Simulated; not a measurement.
## 1T-ZnBr2 monolayer in a perpendicular field

What dipole does a perpendicular field induce in the 1T-ZnBr2 monolayer, and does the gap follow? A positive field points along +c.

Method: plane-wave DFT, PBE-D3(BJ), built-in PAW.

## (1) The starting structure

The cell holds 3 atoms: 2 Br and 1 Zn. Cell: a = 3.315 Å, b = 3.315 Å, c = 36.627 Å, α = 90.0°, β = 90.0°, γ = 120.0°. Vacuum lies along c.

As a file:

```cif
data_structure
_symmetry_space_group_name_H-M 'P 1'
_symmetry_Int_Tables_number 1
_cell_length_a 3.3146
_cell_length_b 3.3146
_cell_length_c 36.6266
_cell_angle_alpha 90.000
_cell_angle_beta 90.000
_cell_angle_gamma 120.000
_cell_volume 348.49
loop_
_atom_site_label
_atom_site_type_symbol
_atom_site_fract_x
_atom_site_fract_y
_atom_site_fract_z
_atom_site_occupancy
Br1 Br 0.66667 0.33333 0.46141 1
Zn2 Zn 0.00000 0.00000 0.50000 1
Br3 Br 0.33333 0.66667 0.53859 1
```

## (2) Relaxation

The starting cell is a guess, so the in-plane lattice and the atoms are relaxed first, with the slab cut off from its images along the normal.

input.yaml

```yaml
crystal:
  lattice:
    - [3.314594, 0.0, 0.0]
    - [-1.657297, 2.8705226072, 0.0]
    - [0.0, 0.0, 36.6266327694]
  atoms:
    - { symbol: Br, position: [0.6666666667, 0.3333333333, 0.461412877] }
    - { symbol: Zn, position: [0.0, 0.0, 0.5] }
    - { symbol: Br, position: [0.3333333333, 0.6666666667, 0.538587123] }
  periodic: [true, true, false]
kpoints:
  mp_grid: { grid: [12, 12, 1] }
hamiltonian:
  xc: pbe
  dispersion: d3bj
scf:
  occupations: { method: fermi_dirac, width: 0.05 }
  convergence: { dr2_threshold: 1.0e-09 }
relax:
  f_tol: 0.004
  max_steps: 90
  cell: {}
output:
  write_potential: true
  write_density: true
  volumetric_format: npy
```

Launch:

```sh
dft run input.yaml --threads 2 --pin off --max-ram 3072MiB --backend cpu --events-out ev --progress --plain --runs-dir out
```

Numbers of over 12 decimals in the logs are rounded to 6 here.

What it wrote:

```text
Warning: relax.cell: scf.convergence.dr2_threshold = 1e-9 eV is looser than the 1.82345870707e-10 eV advised for a relaxation that steers and ends on the stress (1e-10 eV for each atom of the cell: 3, times the square of relax.cell.stress_2d_tol = 0.05 N/m over 12.8 Å (the atoms' height at the walk's start and 5 Å past either face), 3.898e-2 GPa, over a crystal's default 0.05). What an SCF threshold leaves in a stress goes as its square root, and in the free energy as the threshold itself, and one threshold admits the most on a small cell: [figures from the program's tests cut] Set scf.convergence.dr2_threshold to 1.82345870707e-10 eV or tighter. [rest of the remark cut]
Engine: dft, x86_64-unknown-linux-gnu
Pseudopotentials: kind: paw
Pseudopotential: Br, paw, valence charge 7, recommended cutoff 420 eV (normal), Br.paw
Pseudopotential: Zn, paw, valence charge 12, recommended cutoff 420 eV (normal), Zn.paw
Functional definition: PBE
  parameter kappa = 0.804
  parameter beta = 0.066725
  exchange = pbe_x(kappa = kappa, mu = beta*pi^2/3)
  correlation = pbe_c(beta = beta)
Crystal: 3 atoms, lattice volume = 348.488 Å³
Basis set: ecut = 420 eV, 6939 PW (Γ), exchange–correlation on 48×48×500 points (8 copies of the dense FFT grid, shifted against one another)
Bands: 17, of which v1, the nominal top of the filled ones, is band 13 counted from 1 (12 counted from 0)
Symmetry: 12 space group operations
Space group: P-3m1 (ITA 164), of the structure as read, at distance tolerance 7.0e-5 Å
k-points: 19 of 144
Non-local potential: Br, projectors of the file, l = 0: 2, l = 1: 2, l = 2: 2
Non-local potential: Zn, projectors of the file, l = 0: 2, l = 1: 2, l = 2: 3, l = 3: 1
PAW form: soft (Blöchl's): semilocal exchange-correlation on the pseudo side does not see the compensation charge
PAW one-centre angular grid: Br, 110 points (default); XC on 64 Gauss nodes
PAW one-centre angular grid: Zn, 590 points (default); XC on 64 Gauss nodes
Initial density: superposition of atomic densities (neutral atoms: chi_scale 0, normalization atom), corrected by the library's trained network
Initial wavefunctions: pseudopotential atomic-orbital guess
Functional: x = pbe(κ = 0.804, μ = 0.219515), c = pbe(β = 0.066725)
SCF iter   1: F=—  HF=-8887.094506 eV  |F-HF|=—  |Δ(HF+E_count)|=         —  Δρ=1.14e-3  dr2=7.61e-3  ethr=1.77e-3  ⟨swp⟩=19.3  Hψ=3947  notcnv=0
preconditioner: auto → Resta (q_TF=auto, 1.770 Å⁻¹)  ε∞=1.7  [insulator: Δε(μ)=3.401 eV  Ē_g=12.464 eV  σ=0.050 eV  W_gap=1.00  n_scr=20 (ndim 8)  ℏωp=10.1 eV  f_vac=0.810  D(μ)=0.00/eV (n_scr^D=0)  ε∞_Penn≈1.7  vacuum switching on, ρ_ref=1.1e-2 e/Å³]
SCF iter   2: F=—  HF=-8887.094649 eV  |F-HF|=—  |Δ(HF+E_count)|=   1.43e-4  Δρ=4.29e-4  dr2=1.04e-3  ethr=2.93e-5  ⟨swp⟩=3.5  Hψ=1082  notcnv=0
SCF iter   3: F=—  HF=-8887.094646 eV  |F-HF|=—  |Δ(HF+E_count)|=   3.13e-6  Δρ=2.80e-4  dr2=2.33e-4  ethr=3.98e-6  ⟨swp⟩=2.7  Hψ=689  notcnv=0
SCF iter   4: F=—  HF=-8887.094844 eV  |F-HF|=—  |Δ(HF+E_count)|=   1.98e-4  Δρ=1.03e-4  dr2=3.11e-5  ethr=8.98e-7  ⟨swp⟩=3.1  Hψ=801  notcnv=0  defer=1
SCF iter   5: F=—  HF=-8887.094897 eV  |F-HF|=—  |Δ(HF+E_count)|=   5.36e-5  Δρ=3.86e-5  dr2=2.90e-6  ethr=1.20e-7  ⟨swp⟩=3.2  Hψ=807  notcnv=0
SCF iter   6: F=—  HF=-8887.094840 eV  |F-HF|=—  |Δ(HF+E_count)|=   5.78e-5  Δρ=6.27e-6  dr2=9.76e-8  ethr=1.12e-8  ⟨swp⟩=2.9  Hψ=698  notcnv=0
SCF iter   7: F=—  HF=-8887.094840 eV  |F-HF|=—  |Δ(HF+E_count)|=   1.32e-7  Δρ=1.01e-6  dr2=2.56e-9  ethr=3.75e-10  ⟨swp⟩=3.3  Hψ=828  notcnv=0
SCF iter   8: F=-8887.094840 eV  HF=-8887.094840 eV  |F-HF|=5.75e-10  |Δ(HF+E_count)|=   9.53e-9  Δρ=5.88e-7  dr2=5.76e-10  ethr=3.85e-12  ⟨swp⟩=12.5  Hψ=3023  notcnv=0
SCF 1 converged in 8 iterations: F = -8887.094840 eV  dr2 = 5.76e-10
  greatest PAW one-centre occupation: 0.990 electrons in one spin orbital (limit 2), on the Zn atom at site 1 (counted from 0), in its partial waves of l = 2
relax step   1: F+E_penalty+E_count = -8887.09483979 eV  Δ(F+E_penalty+E_count) = +0.000e0 eV  max|allowed force component| = 2.765e0 eV/Å  Δτ_max = 0.0000 Å  P = +18.409 N/m  Ω = 348.488 Å³  fix = [c, alpha, beta]  reactions: c +0.000 N/m  (8 SCF iters, accepted)
Crystal: 3 atoms, lattice volume = 383.504 Å³
Basis set: ecut = 420 eV, 7485 PW (Γ), exchange–correlation on 48×48×500 points (8 copies of the dense FFT grid, shifted against one another)
Initial density: handed on by an earlier stage of this run
Initial wavefunctions: those handed on with the density
iter 1 solved again at ethr=1.71e-4 eV; its pass at ethr=3.10e-3 eV (dr2=4.44e-2 eV) is discarded
SCF iter   1: F=—  HF=-8888.175877 eV  |F-HF|=—  |Δ(HF+E_count)|=         —  Δρ=2.43e-3  dr2=4.40e-2  ethr=1.71e-4  ⟨swp⟩=2.6  Hψ=3264  notcnv=0
preconditioner: auto → Resta (q_TF=auto, 1.742 Å⁻¹)  ε∞=1.7  [insulator: Δε(μ)=3.271 eV  Ē_g=11.816 eV  σ=0.050 eV  W_gap=1.00  n_scr=20 (ndim 8)  ℏωp=9.7 eV  f_vac=0.804  D(μ)=0.00/eV (n_scr^D=0)  ε∞_Penn≈1.7  vacuum switching on, ρ_ref=1.0e-2 e/Å³]
SCF iter   2: F=—  HF=-8888.166808 eV  |F-HF|=—  |Δ(HF+E_count)|=   9.07e-3  Δρ=1.17e-3  dr2=4.78e-3  ethr=1.69e-4  ⟨swp⟩=2.8  Hψ=531  notcnv=0
SCF iter   3: F=—  HF=-8888.166871 eV  |F-HF|=—  |Δ(HF+E_count)|=   6.30e-5  Δρ=4.89e-4  dr2=8.34e-4  ethr=1.84e-5  ⟨swp⟩=2.1  Hψ=603  notcnv=0
SCF iter   4: F=—  HF=-8888.167067 eV  |F-HF|=—  |Δ(HF+E_count)|=   1.95e-4  Δρ=2.95e-4  dr2=1.99e-4  ethr=3.21e-6  ⟨swp⟩=3.3  Hψ=737  notcnv=0
SCF iter   5: F=—  HF=-8888.167025 eV  |F-HF|=—  |Δ(HF+E_count)|=   4.13e-5  Δρ=6.05e-5  dr2=1.02e-5  ethr=7.64e-7  ⟨swp⟩=2.4  Hψ=632  notcnv=0
SCF iter   6: F=—  HF=-8888.167043 eV  |F-HF|=—  |Δ(HF+E_count)|=   1.76e-5  Δρ=1.88e-5  dr2=9.49e-7  ethr=3.93e-8  ⟨swp⟩=3.3  Hψ=817  notcnv=0
SCF iter   7: F=—  HF=-8888.166984 eV  |F-HF|=—  |Δ(HF+E_count)|=   5.91e-5  Δρ=1.60e-6  dr2=9.55e-9  ethr=3.65e-9  ⟨swp⟩=2.5  Hψ=632  notcnv=0
SCF iter   8: F=-8888.166984 eV  HF=-8888.166984 eV  |F-HF|=6.55e-10  |Δ(HF+E_count)|=   9.19e-9  Δρ=4.49e-7  dr2=4.46e-10  ethr=3.85e-12  ⟨swp⟩=12.9  Hψ=3154  notcnv=0
SCF 2 converged in 8 iterations: F = -8888.166984 eV  dr2 = 4.46e-10
relax step   2: F+E_penalty+E_count = -8888.16698384 eV  Δ(F+E_penalty+E_count) = -1.072e0 eV  max|allowed force component| = 5.159e-1 eV/Å  Δτ_max = 0.1182 Å  P = +6.725 N/m  Ω = 383.504 Å³  energy of the carried Pulay correction = -2.957e-3 eV  fix = [c, alpha, beta]  reactions: c +0.000 N/m  (8 SCF iters, accepted)
Crystal: 3 atoms, lattice volume = 419.980 Å³
[...]
relax step   4: F+E_penalty+E_count = -8888.44467006 eV  Δ(F+E_penalty+E_count) = -4.079e-2 eV  max|allowed force component| = 7.391e-2 eV/Å  Δτ_max = 0.0016 Å  P = +0.447 N/m  Ω = 437.860 Å³  energy of the carried Pulay correction = -7.028e-3 eV  fix = [c, alpha, beta]  reactions: c +0.000 N/m  (7 SCF iters, accepted)
[...]
relax step   5: F+E_penalty+E_count = -8888.44626785 eV  Δ(F+E_penalty+E_count) = -1.598e-3 eV  max|allowed force component| = 1.078e-2 eV/Å  Δτ_max = 0.0027 Å  P = +0.033 N/m  Ω = 441.939 Å³  energy of the carried Pulay correction = -7.311e-3 eV  fix = [c, alpha, beta]  reactions: c +0.000 N/m  (7 SCF iters, accepted)
[...]
relax step   6: F+E_penalty+E_count = -8888.44627244 eV  Δ(F+E_penalty+E_count) = -4.589e-6 eV  max|allowed force component| = 7.434e-4 eV/Å  Δτ_max = 0.0011 Å  P = +0.000 N/m  Ω = 442.147 Å³  energy of the carried Pulay correction = -7.326e-3 eV  fix = [c, alpha, beta]  reactions: c +0.000 N/m  (5 SCF iters, accepted)
[...]
relax step   7: F+E_penalty+E_count = -8888.45753532 eV  Δ(F+E_penalty+E_count) = -1.126e-2 eV  max|allowed force component| = 3.861e-3 eV/Å  Δτ_max = 0.0000 Å  P = +0.174 N/m  Ω = 442.147 Å³  fix = [c, alpha, beta]  reactions: c +0.000 N/m  stress off target by 1.74e-1 N/m on what of the cell is left free  SCF on the basis re-selected at this cell (its energy is not comparable with the rows above)  (7 SCF iters)
[...]
relax step   8: F+E_penalty+E_count = -8888.45785732 eV  Δ(F+E_penalty+E_count) = -3.220e-4 eV  max|allowed force component| = 1.822e-3 eV/Å  Δτ_max = 0.0037 Å  P = +0.038 N/m  Ω = 444.389 Å³  energy of the carried Pulay correction = -1.033e-4 eV  fix = [c, alpha, beta]  reactions: c +0.000 N/m  (6 SCF iters, accepted)
Basis set: ecut = 420 eV, 8739 PW (Γ), exchange–correlation on 54×54×500 points (8 copies of the dense FFT grid, shifted against one another)
iter 1 solved again at ethr=7.08e-6 eV; its pass at ethr=3.10e-3 eV (dr2=1.84e-3 eV) is discarded
SCF iter   1: F=—  HF=-8888.456688 eV  |F-HF|=—  |Δ(HF+E_count)|=         —  Δρ=4.57e-5  dr2=2.06e-7  ethr=7.08e-6  ⟨swp⟩=4.1  Hψ=4427  notcnv=0
eigensolver tolerance schedule: the retry pair's looser diagonalisation over-reported the residual by 8921.59 of it (diagonalisation noise at an unbounded share of the residual, at the tolerance the schedule requests for it); recorded, not acted on — ethr = c·dr2/N_el stays at c = 1.0e-1
preconditioner: auto → Resta (q_TF=auto, 1.700 Å⁻¹)  ε∞=1.6  [insulator: Δε(μ)=3.476 eV  Ē_g=11.516 eV  σ=0.050 eV  W_gap=1.00  n_scr=18 (ndim 8)  ℏωp=9.0 eV  f_vac=0.807  D(μ)=0.00/eV (n_scr^D=0)  ε∞_Penn≈1.6  vacuum switching on, ρ_ref=9.6e-3 e/Å³]
SCF iter   2: F=—  HF=-8888.457477 eV  |F-HF|=—  |Δ(HF+E_count)|=   7.89e-4  Δρ=2.33e-5  dr2=8.84e-8  ethr=7.93e-10  ⟨swp⟩=5.5  Hψ=1308  notcnv=0
SCF iter   3: F=—  HF=-8888.457829 eV  |F-HF|=—  |Δ(HF+E_count)|=   3.52e-4  Δρ=8.85e-6  dr2=1.38e-8  ethr=3.40e-10  ⟨swp⟩=2.5  Hψ=570  notcnv=0
SCF iter   4: F=—  HF=-8888.457949 eV  |F-HF|=—  |Δ(HF+E_count)|=   1.20e-4  Δρ=9.04e-7  dr2=8.91e-10  ethr=3.85e-12  ⟨swp⟩=17.2  Hψ=3806  notcnv=0
iter 5 met the thresholds in force, and the SCF goes on: an eigenvalue changes by 2.16 meV, over its tolerance of 1.08 meV (output.eigenvalues, Limitations)
SCF iter   5: F=-8888.457955 eV  HF=-8888.457954 eV  |F-HF|=6.24e-7  |Δ(HF+E_count)|=   4.55e-6  Δρ=2.12e-7  dr2=8.69e-11  ethr=3.43e-12  ⟨swp⟩=10.2  Hψ=2647  notcnv=0
SCF iter   6: F=-8888.457955 eV  HF=-8888.457954 eV  |F-HF|=1.13e-7  |Δ(HF+E_count)|=   5.11e-7  Δρ=6.33e-8  dr2=1.05e-11  ethr=1.00e-12  ⟨swp⟩=8.7  Hψ=2305  notcnv=0
SCF 9 converged in 6 iterations: F = -8888.457955 eV  dr2 = 1.05e-11
relax step   9: F+E_penalty+E_count = -8888.45795458 eV  Δ(F+E_penalty+E_count) = -9.725e-5 eV  max|allowed force component| = 1.867e-3 eV/Å  Δτ_max = 0.0000 Å  P = +0.037 N/m  Ω = 444.389 Å³  fix = [c, alpha, beta]  reactions: c +0.000 N/m  stress off target by 3.72e-2 N/m on what of the cell is left free  SCF on the basis re-selected at this cell (its energy is not comparable with the rows above)  (6 SCF iters)
basis re-selected at this cell: Δ(F+E_penalty+E_count) = -9.725e-5 eV, ΔP = -0.001 N/m vs the last step (what re-selecting the basis moved, of the pressure what is left beyond the Pulay correction that the steps carried, after the strain that the cell walked since its last selection, with what the two solves' SCF thresholds leave and, on support functions, any second-order correction that the steps lacked; it is no measure of the basis error at this ecutwfc). The dense FFT grid was sized anew with the basis: this SCF ran on 27×27×250 points, the steps before it on 25×25×250, so part of this shift can come from that change (see relax.cell in the input reference). [rest of the remark cut]
WARN: The input density's exchange-correlation potential varies sharply where the density is thin. Do not read a vacuum level from v_tot or v_xc, or from such a field of the output density. On a cell that repeats whose density bears no net charge and no dipole along the vacuum's axis use v_es (v_loc + v_h of the components); under efield.dipole_correction with no amplitude use v_es + v_field, which holds any external [...]
SCF converged after 6 iterations
an eigenvalue changed by more than its tolerance at an iteration that met the thresholds in force, so the SCF went on 1 time: the last check found none over its tolerance
Free energy (F): -8888.457955 eV
Harris-Foulkes:  -8888.457954 eV  (|F-HF|=1.13e-7)
Internal energy: -8888.457955 eV  (E = F + TS)
E sigma→0 (E₀):  -8888.457955 eV
Fermi energy:    -5.204069 eV
--- Per-component energies (eV) ---
  E_band       = -309.864415
  E_kinetic    = 396.859116
  E_local      = -41443.348899  (includes V_loc(G=0)·N_el)
  E_nonlocal   = 759.292780
  E_hartree    = 20331.037635
  E_xc         = -664.194180
  E_vxc        = -256.637051  (∫ρ·V_xc dr)
  E_paw        = -6325.915922  (= ΣΔE_a)
  E_vpaw       = -428.105627  (= ΣTr[D̂ρ^β])
  E_aug_tail   = -0.000390  (compensation charges beyond the density's cutoff)
  E_ewald      = 18058.430319
  E_disp       = -0.618413  (pairwise vdW)
  E_smearing   = -0.000000  (= −TS)
  E_closure    = -0.000000  (closes the sum)
  Σ components = -8888.457955   (vs F -8888.457955, Δ=0.00e0)
--- Forces (eV/Å), atoms counted from 1 ---
  atom   1  Br    -0.00000000     0.00000000     0.00186678
  atom   2  Zn     0.00000000     0.00000000     0.00000000
  atom   3  Br     0.00000000    -0.00000000    -0.00186678
  max |Σ_I F_I| component: 3.70e-17 eV/Å
--- 2D stress c σ (N/m, compression-positive) ---
        0.037170      -0.000000       0.000000
       -0.000000       0.037170       0.000000
        0.000000       0.000000       0.000000
  P = ½ c Tr σ = 0.0372 N/m
--- Band table (eV; the first three rows and the last of 19) ---
  k-point 0: bands = [... 9 lower, -7.2695, -7.2695, -6.9953, -6.9953, -3.3693, -1.4294 (-1.4294°), -0.3335, -0.2450]
  k-point 1: bands = [... 9 lower, -7.6204, -7.3971, -7.2150, -6.9763, -3.1014, -1.0979 (-1.0979°), -0.2464, -0.2414]
  k-point 2: bands = [... 9 lower, -7.7668, -7.7344, -7.6688, -6.9900, -2.6548, -0.7188 (-0.7188°), -0.1134, 0.0520]
  k-point 18: bands = [... 9 lower, -9.6502, -9.2942, -7.6092, -7.6092, -2.7017, 0.6793, 0.6793, 2.5125]
  ° read free of the cell's end (the report's vacuum.weakly_bound_levels)
--- Relaxed structure (7 steps of the walk, 7 accepted, 2 SCFs on fresh bases) ---
  F+E_penalty+E_count = -8888.45795458 eV   max|allowed force component| = 1.867e-3 eV/Å   (the final SCF, on the basis selected at the relaxed cell)
  cell:  # Å, volume = 444.3887 Å³
    - [3.742982, 0.0, 0]
    - [-1.871491, 3.241517, 0]
    - [0, 0, 36.6266327694]
  atoms:
    - { symbol: Br, position: [0.666667, 0.333333, 0.459233] }
    - { symbol: Zn, position: [0, 0, 0.5] }
    - { symbol: Br, position: [0.333333, 0.666667, 0.540767] }
```

Elapsed: 64 s, on 2 threads of Intel Xeon at 2.70GHz, shared host; peak memory 0.69 GiB.

Relaxation path:

```csv
step,energy less that of the first step (eV),largest force component (eV/Å),volume (Å³)
1,0.0000,2.7651,348.49
2,-1.0721,0.5159,383.50
3,-1.3090,0.3051,419.98
4,-1.3498,0.0739,437.86
5,-1.3514,0.0108,441.94
6,-1.3514,0.0007,442.15
7*,-1.3627,0.0039,442.15
8,-1.3630,0.0018,444.39
9*,-1.3631,0.0019,444.39
```

Relaxation steps marked * repeat the geometry before them on a plane-wave basis chosen anew for their cell, so energy and pressure can jump there.

Forces are held to the 12 operations that the run works with; a distortion that breaks them can't arise in this run.

```csv
cell as run,before,after,change
a (Å),3.315,3.743,+12.9 %
b (Å),3.315,3.743,+12.9 %
```

The atoms that moved most (Å, along periodic axes as changes of fractional coordinates times the final cell, across vacuum about the mean position):

```csv
atom,dx,dy,dz,length
Br1,0.000,0.000,-0.080,0.080
Br3,0.000,0.000,0.080,0.080
```

The relaxed structure:

```xyz
3
Lattice="3.7430 0.0000 0.0000 -1.8715 3.2415 0.0000 0.0000 0.0000 36.6266" Properties=species:S:1:pos:R:3
Br    1.8715    1.0805   16.8201
Zn    0.0000    0.0000   18.3133
Br    0.0000    2.1610   19.8065
```

This step gave:

```
gap on the k-mesh : 3.476 eV
```

The lattice constant a goes from 3.315 to 3.743 Å.

[end of part 1 of 2]

[Logs are printed without paths, hosts, clocks, repeated set-up lines and the standing remarks that a program may print on its own settings, such as how far it seeks lower states.]

[Hosts, paths, dates, database ids (printed as entryN), source tags and the programs' standing remarks are cut or masked in the printed files.]

[Maps of the electrostatic potential energy from the program leave out the sawtooth potential of an applied field or a dipole correction, so their vacuum need not be flat; planar profiles and work functions include it.]
